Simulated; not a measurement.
# 4-layer 1T-PtSe2 (AA) in a perpendicular field

What dipole does a perpendicular field induce in the 4-layer 1T-PtSe2 (AA)? A positive field points along +c.

Main program and level: unnamed code; plane-wave DFT, PBE-D3(BJ), built-in PAW (set soft_1); PAW set soft_1.

**1. The starting structure**

The cell holds 12 atoms: 8 Se and 4 Pt. Its edges and angles: a = 3.750 Å, b = 3.750 Å, c = 67.771 Å, α = 90.0°, β = 90.0°, γ = 120.0°. Regions: layer 1: 1T-PtSe2, 3 atoms (2 Se and 1 Pt); layer 2: 1T-PtSe2, 3 atoms (2 Se and 1 Pt); layer 3: 1T-PtSe2, 3 atoms (2 Se and 1 Pt); layer 4: 1T-PtSe2, 3 atoms (2 Se and 1 Pt). Vacuum lies along c.

**2. Relaxing the slab**

The starting cell is a guess, so the in-plane lattice and the atoms are relaxed first, with the slab cut off from its images along the normal.

Input file input.yaml:

```yaml
crystal:
  lattice:
    - [3.75, 0.0, 0.0]
    - [-1.875, 3.2475952642, 0.0]
    - [0.0, 0.0, 67.7708711829]
  atoms:
    - { symbol: Se, position: [0.6666666667, 0.3333333333, 0.3644633685] }
    - { symbol: Pt, position: [0.0, 0.0, 0.3811941391] }
    - { symbol: Se, position: [0.3333333333, 0.6666666667, 0.3979249097] }
    - { symbol: Se, position: [0.6666666667, 0.3333333333, 0.4436672758] }
    - { symbol: Pt, position: [0.0, 0.0, 0.4603980464] }
    - { symbol: Se, position: [0.3333333333, 0.6666666667, 0.477128817] }
    - { symbol: Se, position: [0.6666666667, 0.3333333333, 0.522871183] }
    - { symbol: Pt, position: [0.0, 0.0, 0.5396019536] }
    - { symbol: Se, position: [0.3333333333, 0.6666666667, 0.5563327242] }
    - { symbol: Se, position: [0.6666666667, 0.3333333333, 0.6020750903] }
    - { symbol: Pt, position: [0.0, 0.0, 0.6188058609] }
    - { symbol: Se, position: [0.3333333333, 0.6666666667, 0.6355366315] }
  periodic: [true, true, false]
kpoints:
  mp_grid: { grid: [12, 12, 1] }
hamiltonian:
  xc: pbe
  dispersion: d3bj
  pseudopotentials: { kind: paw, paw: { folder: soft_1 } }
scf:
  occupations: { method: fermi_dirac, width: 0.05 }
  convergence: { dr2_threshold: 1.0e-09 }
relax:
  f_tol: 0.004
  max_steps: 90
  cell: {}
output:
  write_potential: true
  write_density: true
  volumetric_format: npy
```

Command:

```sh
$ dft run input.yaml --threads 4 --pin off --max-ram 12288MiB --backend cpu --events-out ev --progress --plain --runs-dir out
```

Numbers of over 12 decimals in the logs are rounded to 6 here.

Output:

```text
Warning: relax.cell: scf.convergence.dr2_threshold = 1e-9 eV is looser than the 1.49085670263e-10 eV advised for a relaxation that steers and ends on the stress (1e-10 eV for each atom of the cell: 12, times the square of relax.cell.stress_2d_tol = 0.05 N/m over 28.4 Å (the atoms' height at the walk's start and 5 Å past either face), 1.762e-2 GPa, over a crystal's default 0.05). What an SCF threshold leaves in a stress goes as its square root, and in the free energy as the threshold itself, and one threshold admits the most on a small cell: [figures from the program's tests cut] Set scf.convergence.dr2_threshold to 1.49085670263e-10 eV or tighter. [rest of the remark cut]
Engine: dft, x86_64-unknown-linux-gnu
Pseudopotentials: kind: paw
Pseudopotential: Se, paw, valence charge 16, recommended cutoff 420 eV (normal), soft_1/Se.paw
Pseudopotential: Pt, paw, valence charge 18, recommended cutoff 420 eV (normal), soft_1/Pt.paw
Functional definition: PBE
  parameter kappa = 0.804
  parameter beta = 0.066725
  exchange = pbe_x(kappa = kappa, mu = beta*pi^2/3)
  correlation = pbe_c(beta = beta)
Crystal: 12 atoms, lattice volume = 825.346 Å³
Basis set: ecut = 420 eV, 16223 PW (Γ), exchange–correlation on 54×54×960 points (8 copies of the dense FFT grid, shifted against one another)
Bands: 120, of which v1, the nominal top of the filled ones, is band 100 counted from 1 (99 counted from 0)
Symmetry: 12 space group operations
Space group: P-3m1 (ITA 164), of the structure as read, at distance tolerance 9.4e-5 Å
k-points: 19 of 144
Non-local potential: Se, projectors of the file, l = 0: 2, l = 1: 2, l = 2: 3, l = 3: 1
Non-local potential: Pt, projectors of the file, l = 0: 3, l = 1: 2, l = 2: 2, l = 3: 1
PAW form: soft (Blöchl's): semilocal exchange-correlation on the pseudo side does not see the compensation charge
PAW one-centre angular grid: Se, 590 points (default); XC on 64 Gauss nodes
PAW one-centre angular grid: Pt, 590 points (default); XC on 64 Gauss nodes
Initial density: superposition of atomic densities (neutral atoms: chi_scale 0, normalization atom)
Initial wavefunctions: pseudopotential atomic-orbital guess
Functional: x = pbe(κ = 0.804, μ = 0.219515), c = pbe(β = 0.066725)
SCF iter   1: F=—  HF=-93862.868750 eV  |F-HF|=—  |Δ(HF+E_count)|=         —  Δρ=4.37e-2  dr2=1.74e1  ethr=3.10e-3  ⟨swp⟩=11.3  Hψ=11669  notcnv=0  defer=54
preconditioner: auto → Resta (q_TF=auto, 2.154 Å⁻¹)  ε∞=2.5  [insulator: Δε(μ)=1.017 eV  Ē_g=10.017 eV  σ=0.050 eV  W_gap=1.00  n_scr=172 (ndim 8)  ℏωp=12.1 eV  f_vac=0.680  D(μ)=0.00/eV (n_scr^D=0)  ε∞_Penn≈2.5  vacuum switching on, ρ_ref=7.3e-3 e/Å³]
SCF iter   2: F=—  HF=-93860.933176 eV  |F-HF|=—  |Δ(HF+E_count)|=    1.94e0  Δρ=2.18e-2  dr2=6.54e0  ethr=3.10e-3  ⟨swp⟩=4.2  Hψ=5618  notcnv=0  defer=218
preconditioner: auto → LDOS  [metal: Δε(μ)=0.070 eV  Ē_g=10.415 eV  σ=0.050 eV  W_gap=0.32  n_scr=172 (ndim 8)  ℏωp=12.1 eV  f_vac=0.681  D(μ)=1.51/eV (n_scr^D=12)  β→1.0]
SCF iter   3: F=—  HF=-93859.666110 eV  |F-HF|=—  |Δ(HF+E_count)|=    1.27e0  Δρ=5.70e-3  dr2=1.56e-1  ethr=3.10e-3  ⟨swp⟩=3.0  Hψ=4221  notcnv=0  defer=195
SCF iter   4: F=—  HF=-93859.635318 eV  |F-HF|=—  |Δ(HF+E_count)|=   3.08e-2  Δρ=1.18e-3  dr2=4.26e-2  ethr=7.81e-5  ⟨swp⟩=4.5  Hψ=5327  notcnv=0  defer=198
SCF iter   5: F=—  HF=-93859.627409 eV  |F-HF|=—  |Δ(HF+E_count)|=   7.91e-3  Δρ=4.92e-4  dr2=9.86e-3  ethr=2.13e-5  ⟨swp⟩=2.9  Hψ=3509  notcnv=0  defer=198
SCF iter   6: F=—  HF=-93859.626306 eV  |F-HF|=—  |Δ(HF+E_count)|=   1.10e-3  Δρ=2.25e-4  dr2=4.53e-4  ethr=4.93e-6  ⟨swp⟩=3.0  Hψ=3452  notcnv=0  defer=198
SCF iter   7: F=—  HF=-93859.626414 eV  |F-HF|=—  |Δ(HF+E_count)|=   1.08e-4  Δρ=8.16e-5  dr2=3.09e-4  ethr=2.27e-7  ⟨swp⟩=3.5  Hψ=4814  notcnv=0  defer=198
SCF iter   8: F=—  HF=-93859.626391 eV  |F-HF|=—  |Δ(HF+E_count)|=   2.30e-5  Δρ=3.97e-5  dr2=2.03e-5  ethr=1.55e-7  ⟨swp⟩=2.7  Hψ=3205  notcnv=0  defer=198
SCF iter   9: F=—  HF=-93859.626434 eV  |F-HF|=—  |Δ(HF+E_count)|=   4.30e-5  Δρ=1.28e-5  dr2=1.49e-6  ethr=1.01e-8  ⟨swp⟩=4.1  Hψ=4704  notcnv=0  defer=198
SCF iter  10: F=—  HF=-93859.626638 eV  |F-HF|=—  |Δ(HF+E_count)|=   2.04e-4  Δρ=3.70e-6  dr2=1.29e-7  ethr=7.47e-10  ⟨swp⟩=2.8  Hψ=4054  notcnv=0  defer=198
SCF iter  11: F=—  HF=-93859.626638 eV  |F-HF|=—  |Δ(HF+E_count)|=   1.81e-7  Δρ=2.06e-6  dr2=6.07e-8  ethr=6.47e-11  ⟨swp⟩=3.9  Hψ=4357  notcnv=0  defer=198
SCF iter  12: F=—  HF=-93859.626638 eV  |F-HF|=—  |Δ(HF+E_count)|=   1.16e-9  Δρ=5.20e-7  dr2=2.06e-9  ethr=3.04e-11  ⟨swp⟩=3.1  Hψ=3708  notcnv=0  defer=198
SCF iter  13: F=-93859.626638 eV  HF=-93859.626638 eV  |F-HF|=2.36e-9  |Δ(HF+E_count)|=   5.65e-9  Δρ=1.77e-7  dr2=2.38e-10  ethr=1.00e-12  ⟨swp⟩=12.3  Hψ=16533  notcnv=0
SCF 1 converged in 13 iterations: F = -93859.626638 eV  dr2 = 2.38e-10
  greatest PAW one-centre occupation: 1.000 electrons in one spin orbital (limit 2), on the Pt atom at site 7 (counted from 0), in its partial waves of l = 0
relax step   1: F+E_penalty+E_count = -93859.62663823 eV  Δ(F+E_penalty+E_count) = +0.000e0 eV  max|allowed force component| = 2.168e0 eV/Å  Δτ_max = 0.0000 Å  P = +21.660 N/m  Ω = 825.346 Å³  fix = [c, alpha, beta]  reactions: c +0.000 N/m  (13 SCF iters, accepted)
Crystal: 12 atoms, lattice volume = 831.131 Å³
Basis set: ecut = 420 eV, 16283 PW (Γ), exchange–correlation on 54×54×960 points (8 copies of the dense FFT grid, shifted against one another)
Initial density: handed on by an earlier stage of this run
Initial wavefunctions: those handed on with the density
iter 1 solved again at ethr=1.35e-4 eV; its pass at ethr=3.10e-3 eV (dr2=2.69e-1 eV) is discarded
SCF iter   1: F=—  HF=-93861.062580 eV  |F-HF|=—  |Δ(HF+E_count)|=         —  Δρ=7.12e-3  dr2=2.71e-1  ethr=1.35e-4  ⟨swp⟩=5.1  Hψ=12070  notcnv=0  defer=1
preconditioner: auto → LDOS  [metal: Δε(μ)=0.032 eV  Ē_g=9.534 eV  σ=0.050 eV  W_gap=0.16  n_scr=172 (ndim 8)  ℏωp=12.1 eV  f_vac=0.677  D(μ)=1.32/eV (n_scr^D=10)  β→1.0]
SCF iter   2: F=—  HF=-93861.132039 eV  |F-HF|=—  |Δ(HF+E_count)|=   6.95e-2  Δρ=5.18e-3  dr2=5.78e-1  ethr=1.35e-4  ⟨swp⟩=5.3  Hψ=6296  notcnv=0  defer=42
SCF iter   3: F=—  HF=-93861.058083 eV  |F-HF|=—  |Δ(HF+E_count)|=   7.40e-2  Δρ=3.36e-3  dr2=2.92e-1  ethr=1.35e-4  ⟨swp⟩=5.0  Hψ=5789  notcnv=0  defer=162
SCF iter   4: F=—  HF=-93861.023807 eV  |F-HF|=—  |Δ(HF+E_count)|=   3.43e-2  Δρ=1.12e-3  dr2=3.02e-2  ethr=1.35e-4  ⟨swp⟩=2.8  Hψ=2751  notcnv=0  defer=161
SCF iter   5: F=—  HF=-93861.019069 eV  |F-HF|=—  |Δ(HF+E_count)|=   4.74e-3  Δρ=2.87e-4  dr2=2.70e-3  ethr=1.51e-5  ⟨swp⟩=3.0  Hψ=3565  notcnv=0  defer=161
[...]
relax step   9: F+E_penalty+E_count = -93861.22647680 eV  Δ(F+E_penalty+E_count) = -1.419e-4 eV  max|allowed force component| = 5.342e-3 eV/Å  Δτ_max = 0.0086 Å  P = -0.024 N/m  Ω = 827.354 Å³  energy of the carried Pulay correction = -1.903e-4 eV  fix = [c, alpha, beta]  reactions: c -0.000 N/m  (8 SCF iters, accepted)
relax step  10: F+E_penalty+E_count = -93861.22651048 eV  Δ(F+E_penalty+E_count) = -3.368e-5 eV  max|allowed force component| = 3.527e-3 eV/Å  Δτ_max = 0.0069 Å  P = +0.001 N/m  Ω = 827.172 Å³  energy of the carried Pulay correction = -1.730e-4 eV  fix = [c, alpha, beta]  reactions: c +0.000 N/m  (8 SCF iters, accepted)
Initial wavefunctions: pseudopotential atomic-orbital guess (no wavefunctions were taken with the density)
iter 1 solved again at ethr=6.97e-7 eV; its pass at ethr=3.10e-3 eV (dr2=1.39e-3 eV) is discarded
SCF iter   1: F=—  HF=-93861.219101 eV  |F-HF|=—  |Δ(HF+E_count)|=         —  Δρ=1.00e-4  dr2=1.84e-6  ethr=6.97e-7  ⟨swp⟩=6.6  Hψ=21558  notcnv=0  defer=3
eigensolver tolerance schedule: the retry pair's looser diagonalisation over-reported the residual by 756.24 of it (diagonalisation noise at 0.21 of the residual, at the tolerance the schedule requests for it); recorded, not acted on — ethr = c·dr2/N_el stays at c = 1.0e-1
preconditioner: auto → LDOS  [insulator: Δε(μ)=0.161 eV  Ē_g=9.695 eV  σ=0.050 eV  W_gap=0.67  n_scr=172 (ndim 8)  ℏωp=12.1 eV  f_vac=0.700  D(μ)=2.25/eV (n_scr^D=14)  ε∞_Penn≈2.6  β→1.0]
SCF iter   2: F=—  HF=-93861.226662 eV  |F-HF|=—  |Δ(HF+E_count)|=   7.56e-3  Δρ=3.48e-6  dr2=2.96e-7  ethr=9.21e-10  ⟨swp⟩=5.8  Hψ=9209  notcnv=0  defer=20
SCF iter   3: F=—  HF=-93861.226647 eV  |F-HF|=—  |Δ(HF+E_count)|=   1.53e-5  Δρ=2.28e-6  dr2=2.40e-7  ethr=1.48e-10  ⟨swp⟩=3.5  Hψ=5382  notcnv=0  defer=22
SCF iter   4: F=—  HF=-93861.226649 eV  |F-HF|=—  |Δ(HF+E_count)|=   2.21e-6  Δρ=1.16e-6  dr2=2.61e-8  ethr=1.20e-10  ⟨swp⟩=2.8  Hψ=2862  notcnv=0  defer=22
SCF iter   5: F=—  HF=-93861.226650 eV  |F-HF|=—  |Δ(HF+E_count)|=   1.47e-6  Δρ=3.37e-7  dr2=1.10e-9  ethr=1.31e-11  ⟨swp⟩=3.8  Hψ=4876  notcnv=0  defer=22
iter 6 met the thresholds in force, and the SCF goes on: an eigenvalue changes by 13.43 meV, over its tolerance of 1.09 meV (output.eigenvalues, Limitations)
SCF iter   6: F=-93861.226652 eV  HF=-93861.226651 eV  |F-HF|=3.91e-7  |Δ(HF+E_count)|=   9.11e-7  Δρ=1.21e-7  dr2=1.66e-10  ethr=1.00e-12  ⟨swp⟩=25.0  Hψ=20193  notcnv=0
SCF iter   7: F=-93861.226652 eV  HF=-93861.226652 eV  |F-HF|=4.47e-8  |Δ(HF+E_count)|=   3.45e-7  Δρ=3.74e-8  dr2=2.35e-11  ethr=1.00e-12  ⟨swp⟩=12.1  Hψ=14116  notcnv=0
SCF 11 converged in 7 iterations: F = -93861.226652 eV  dr2 = 2.35e-11
relax step  11: F+E_penalty+E_count = -93861.22665179 eV  Δ(F+E_penalty+E_count) = -1.413e-4 eV  max|allowed force component| = 3.508e-3 eV/Å  Δτ_max = 0.0000 Å  P = -0.015 N/m  Ω = 827.172 Å³  fix = [c, alpha, beta]  reactions: c -0.000 N/m  stress off target by 1.52e-2 N/m on what of the cell is left free  SCF on the basis re-selected at this cell (its energy is not comparable with the rows above)  (7 SCF iters)
basis re-selected at this cell: Δ(F+E_penalty+E_count) = -1.413e-4 eV, ΔP = -0.016 N/m vs the last step (what re-selecting the basis moved, of the pressure what is left beyond the Pulay correction that the steps carried, after the strain that the cell walked since its last selection, with what the two solves' SCF thresholds leave and, on support functions, any second-order correction that the steps lacked; it is no m [...]
WARN: The output density's exchange-correlation potential varies sharply where the density is thin. Do not read a vacuum level from v_tot or v_xc, or from such a field of the output density. On a cell that repeats whose density bears no net charge and no dipole along the vacuum's axis use v_es (v_loc + v_h of the components); under efield.dipole_correction with no amplitude use v_es + v_field, which holds any externa [...]
SCF converged after 7 iterations
an eigenvalue changed by more than its tolerance at an iteration that met the thresholds in force, so the SCF went on 1 time: the last check found none over its tolerance
Free energy (F): -93861.226652 eV
Harris-Foulkes:  -93861.226652 eV  (|F-HF|=4.47e-8)
Internal energy: -93861.205931 eV  (E = F + TS)
E sigma→0 (E₀):  -93861.216291 eV
Entropy (-TS):   -0.020721 eV (-1.727 meV/atom)
Fermi energy:    -4.725176 eV
--- Per-component energies (eV) ---
  E_band       = -7424.732261
  E_kinetic    = 3269.914781
  E_local      = -3148394.785799  (includes V_loc(G=0)·N_el)
  E_nonlocal   = -2016.478758
  E_hartree    = 1572153.961063
  E_xc         = -1611.210302
  E_vxc        = -1810.313748  (∫ρ·V_xc dr)
  E_paw        = -54978.427044  (= ΣΔE_a)
  E_vpaw       = -2780.994062  (= ΣTr[D̂ρ^β])
  E_aug_tail   = 0.001456  (compensation charges beyond the density's cutoff)
  E_ewald      = 1537721.053954
  E_disp       = -5.235281  (pairwise vdW)
  E_smearing   = -0.020721  (= −TS)
  E_closure    = -0.000000  (closes the sum)
  Σ components = -93861.226652   (vs F -93861.226652, Δ=0.00e0)
--- Forces (eV/Å), atoms counted from 1 ---
  atom   1  Se    -0.00000000     0.00000000     0.00141389
  atom   2  Pt     0.00000000    -0.00000000     0.00018791
  atom   3  Se     0.00000000    -0.00000000    -0.00073367
  atom   4  Se     0.00000000     0.00000000    -0.00350833
  atom   5  Pt    -0.00000000     0.00000000     0.00019296
  atom   6  Se     0.00000000    -0.00000000     0.00306134
  atom   7  Se     0.00000000     0.00000000    -0.00306134
  atom   8  Pt     0.00000000    -0.00000000    -0.00019296
  atom   9  Se    -0.00000000    -0.00000000     0.00350833
  atom  10  Se     0.00000000     0.00000000     0.00073367
  atom  11  Pt     0.00000000     0.00000000    -0.00018791
  atom  12  Se     0.00000000    -0.00000000    -0.00141389
  max |Σ_I F_I| component: 7.52e-18 eV/Å
--- 2D stress c σ (N/m, compression-positive) ---
       -0.015165      -0.000000      -0.000000
       -0.000000      -0.015165      -0.000000
       -0.000000      -0.000000      -0.000000
  P = ½ c Tr σ = -0.0152 N/m
--- Band table (eV; the first three rows and the last of 19) ---
  k-point 0: bands = [... 96 lower, -5.7671, -5.7671, -5.2181, -4.4201, -3.5053, -3.5053, -3.1326, -3.1326, ... 16 higher]
  k-point 1: bands = [... 96 lower, -5.7496, -5.3382, -4.9078, -4.6211, -3.6658, -3.6458, -3.4687, -3.2473, ... 16 higher]
  k-point 2: bands = [... 96 lower, -5.7799, -5.6236, -5.1882, -4.8137, -4.0343, -3.8954, -3.8848, -3.7217, ... 16 higher]
  k-point 18: bands = [... 96 lower, -6.7432, -6.7432, -6.5039, -6.5039, -4.6482, -4.6482, -4.0923, -4.0923, ... 16 higher]
  the weakly bound empty levels are not read free of the cell's end (no_gap_told)
--- Relaxed structure (10 steps of the walk, 9 accepted, 1 SCFs on fresh bases) ---
  F+E_penalty+E_count = -93861.22665179 eV   max|allowed force component| = 3.508e-3 eV/Å   (the final SCF, on the basis selected at the relaxed cell)
  cell:  # Å, volume = 827.1717 Å³
    - [3.754144, 0, 0]
    - [-1.877072, 3.251184, 0]
    - [0, 0, 67.7708711829]
  atoms:
    - { symbol: Se, position: [0.666667, 0.333333, 0.372881] }
    - { symbol: Pt, position: [2.9819190710859825e-17, 8.519768774531366e-18, 0.392226] }
    - { symbol: Se, position: [0.333333, 0.666667, 0.411086] }
    - { symbol: Se, position: [0.666667, 0.333333, 0.445131] }
    - { symbol: Pt, position: [1.0145603905519198e-17, 2.8987439730054837e-18, 0.464152] }
    - { symbol: Se, position: [0.333333, 0.666667, 0.483174] }
    - { symbol: Se, position: [0.666667, 0.333333, 0.516826] }
    - { symbol: Pt, position: [-1.0145603905519198e-17, -2.898743973005484e-18, 0.535848] }
    - { symbol: Se, position: [0.333333, 0.666667, 0.554869] }
    - { symbol: Se, position: [0.666667, 0.333333, 0.588914] }
    - { symbol: Pt, position: [-2.9819190710859825e-17, -8.519768774531364e-18, 0.607774] }
    - { symbol: Se, position: [0.333333, 0.666667, 0.627119] }
```

The job ended after 4.8 min (4 threads of AMD EPYC 7R13 (Zen 3), shared host; peak memory 3.1 GiB; 19 min of CPU time).

Step by step:

```tsv
step	energy less that of the first step (eV)	largest force component (eV/Å)	volume (Å³)
1	0.0000	2.1676	825.35
2	-1.3923	0.2398	831.13
3	-1.5012	0.1277	813.74
4	-1.5522	0.0634	814.37
5	-1.5886	0.0198	820.73
6	-1.5954	0.0905	827.36
7	-1.5928	0.0625	829.47
8	-1.5997	0.0062	827.57
9	-1.5998	0.0053	827.35
10	-1.5999	0.0035	827.17
11*	-1.6000	0.0035	827.17
```

Relaxation steps marked * repeat the geometry before them on a plane-wave basis chosen anew for their cell, so energy and pressure can jump there. Relaxation step 7 was tried and not accepted.

The run keeps the 12 symmetry operations that it works with, so distortions that break them were not tested.

```tsv
cell as run	before	after	change
a (Å)	3.750	3.754	+0.1 %
b (Å)	3.750	3.754	+0.1 %
```

The atoms that moved most (Å, along periodic axes as changes of fractional coordinates times the final cell, across vacuum about the mean position):

```tsv
atom	dx	dy	dz	length
Se3	0.000	0.000	0.892	0.892
Se10	0.000	0.000	-0.892	0.892
Pt2	0.000	0.000	0.748	0.748
Pt11	0.000	0.000	-0.748	0.748
Se12	0.000	0.000	-0.570	0.570
Se1	0.000	0.000	0.570	0.570
Se7	0.000	0.000	-0.410	0.410
Se6	0.000	0.000	0.410	0.410
```

Numbers from this step:

```yaml
energy_at_zero_smearing: -93861.2163 eV
```

The lattice constant a goes from 3.750 to 3.754 Å.

(Continued in part 2 of 2.)

[Logs are printed without paths, hosts, clocks, repeated set-up lines and the standing remarks that a program may print on its own settings, such as how far it seeks lower states.]

[Hosts, paths, dates, database ids (printed as entryN), source tags and the programs' standing remarks are cut or masked in the printed files.]

[Maps of the electrostatic potential energy from the program leave out the sawtooth potential of an applied field or a dipole correction, so their vacuum need not be flat; planar profiles and work functions include it.]
